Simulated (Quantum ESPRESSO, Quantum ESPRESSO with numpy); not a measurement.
# Ca3MgO4 (ordered alloy, x = 0.25, cubic ordering, run in its primitive cell, cell built by hand): Seebeck coefficient, 300 K against p-type doping, fitted and tested on a withheld row

The structure was built from a prototype and need not be the compound's stable phase.

System: Ca3MgO4 (ordered alloy, x = 0.25, cubic ordering, run in its primitive cell, cell built by hand), 1 Mg, 3 Ca and 4 O in the cell, space group Pm-3m. Cell as run: a = 4.665, b = 4.665, c = 4.665 Å, angles 90.0, 90.0, 90.0°, 8 atoms.

Method: DFT PBEsol, scalar-relativistic, plane waves, GBRV ultrasoft pseudopotentials (Quantum ESPRESSO 7.5). Settings shared by all rows: cutoff 45 Ry. Semilocal functionals usually give gaps that are too small, and light masses that are too light along with them. Without spin–orbit coupling the valence top is threefold; the coupling would split off one band and change the heavy-hole masses.

Mean of the diagonal.

Computed values, one withheld:

| p-type doping (cm⁻³) | Seebeck coefficient, 300 K (μV/K) |
| --- | --- |
| 1.000e17 | 846.6 |
| 1.000e18 | 648.2 |
| 3.000e18 | 553.6 |
| 1.000e19 | 450.1 |
| 3.000e19 | 356.2 |
| 1.000e20 | ? |
| 3.000e20 | 169.9 |
| 1.000e21 | 99.3 |

**Question.** What Seebeck coefficient, 300 K should the row at p-type doping = 1.000e20 cm⁻³ hold? Fit a suitable law to the other rows.

**Law.** For a non-degenerate semiconductor the Seebeck coefficient moves by (k/e) ln 10 = 198 μV/K for each decade of carriers, a straight line in log10 n. Only rows with |S| over 200 μV/K (a picked bound, near the onset of degeneracy) and past any maximum of |S| are used. In symbols, S = c0 + c1 log10 n, with Seebeck coefficient, 300 K in μV/K.

**Fit.** Least squares on 5 rows: the means are 18.3908 for log10 n and 570.94 for the value; the sums about the means are Sxx = 3.64543 and Sxy = -721.942. So c1 = Sxy/Sxx = -198.04 and c0 = 570.94 − c1 × 18.3908 = 4213.06.

| p-type doping (cm⁻³) | log10 n | computed | fit | computed − fit |
| --- | --- | --- | --- | --- |
| 1.000e17 | 17 | 846.6 | 846.38 | 0.22 |
| 1.000e18 | 18 | 648.2 | 648.34 | -0.14 |
| 3.000e18 | 18.477 | 553.6 | 553.87 | -0.27 |
| 1.000e19 | 19 | 450.1 | 450.30 | -0.20 |
| 3.000e19 | 19.477 | 356.2 | 355.83 | 0.37 |

The slope is -198 μV/K a decade, 100 % of the non-degenerate 198.

**Prediction.** At p-type doping = 1.000e20 cm⁻³, log10 n = 20, so the law predicts 252.26 μV/K. The computed value is 255.2 μV/K, 2.94 above the prediction (1.2 % of it). The row lies beyond the fitted rows, so this is an extrapolation. The miss is 12 times the rms residual of the fit, 0.25.

Measured cost of this study's runs, whether or not they are used above (Quantum ESPRESSO's pw.x, PBEsol, Ca3MgO4, 8 atoms, cutoff 45 Ry), all on 4 MPI ranks of Arm Neoverse V2, shared host:

| run | k-mesh | dense mesh | runs | wall time |
| --- | --- | --- | --- | --- |
| SCF | 4×4×4 | – | 2 | 11 to 14 s each |
| cell relaxation | 4×4×4 | – | 1 | 50 s |
| states at fixed density | 10×10×10 | 10×10×10 | 1 | 25 s |
| bands at fixed density | – | – | 2 | 24 to 52 s each |

Each time is that of one step. Some steps read the files of earlier runs, which need not all be listed here.

[Hosts, paths, dates, database ids (printed as entryN), source tags and the programs' standing remarks are cut or masked in the printed files.]
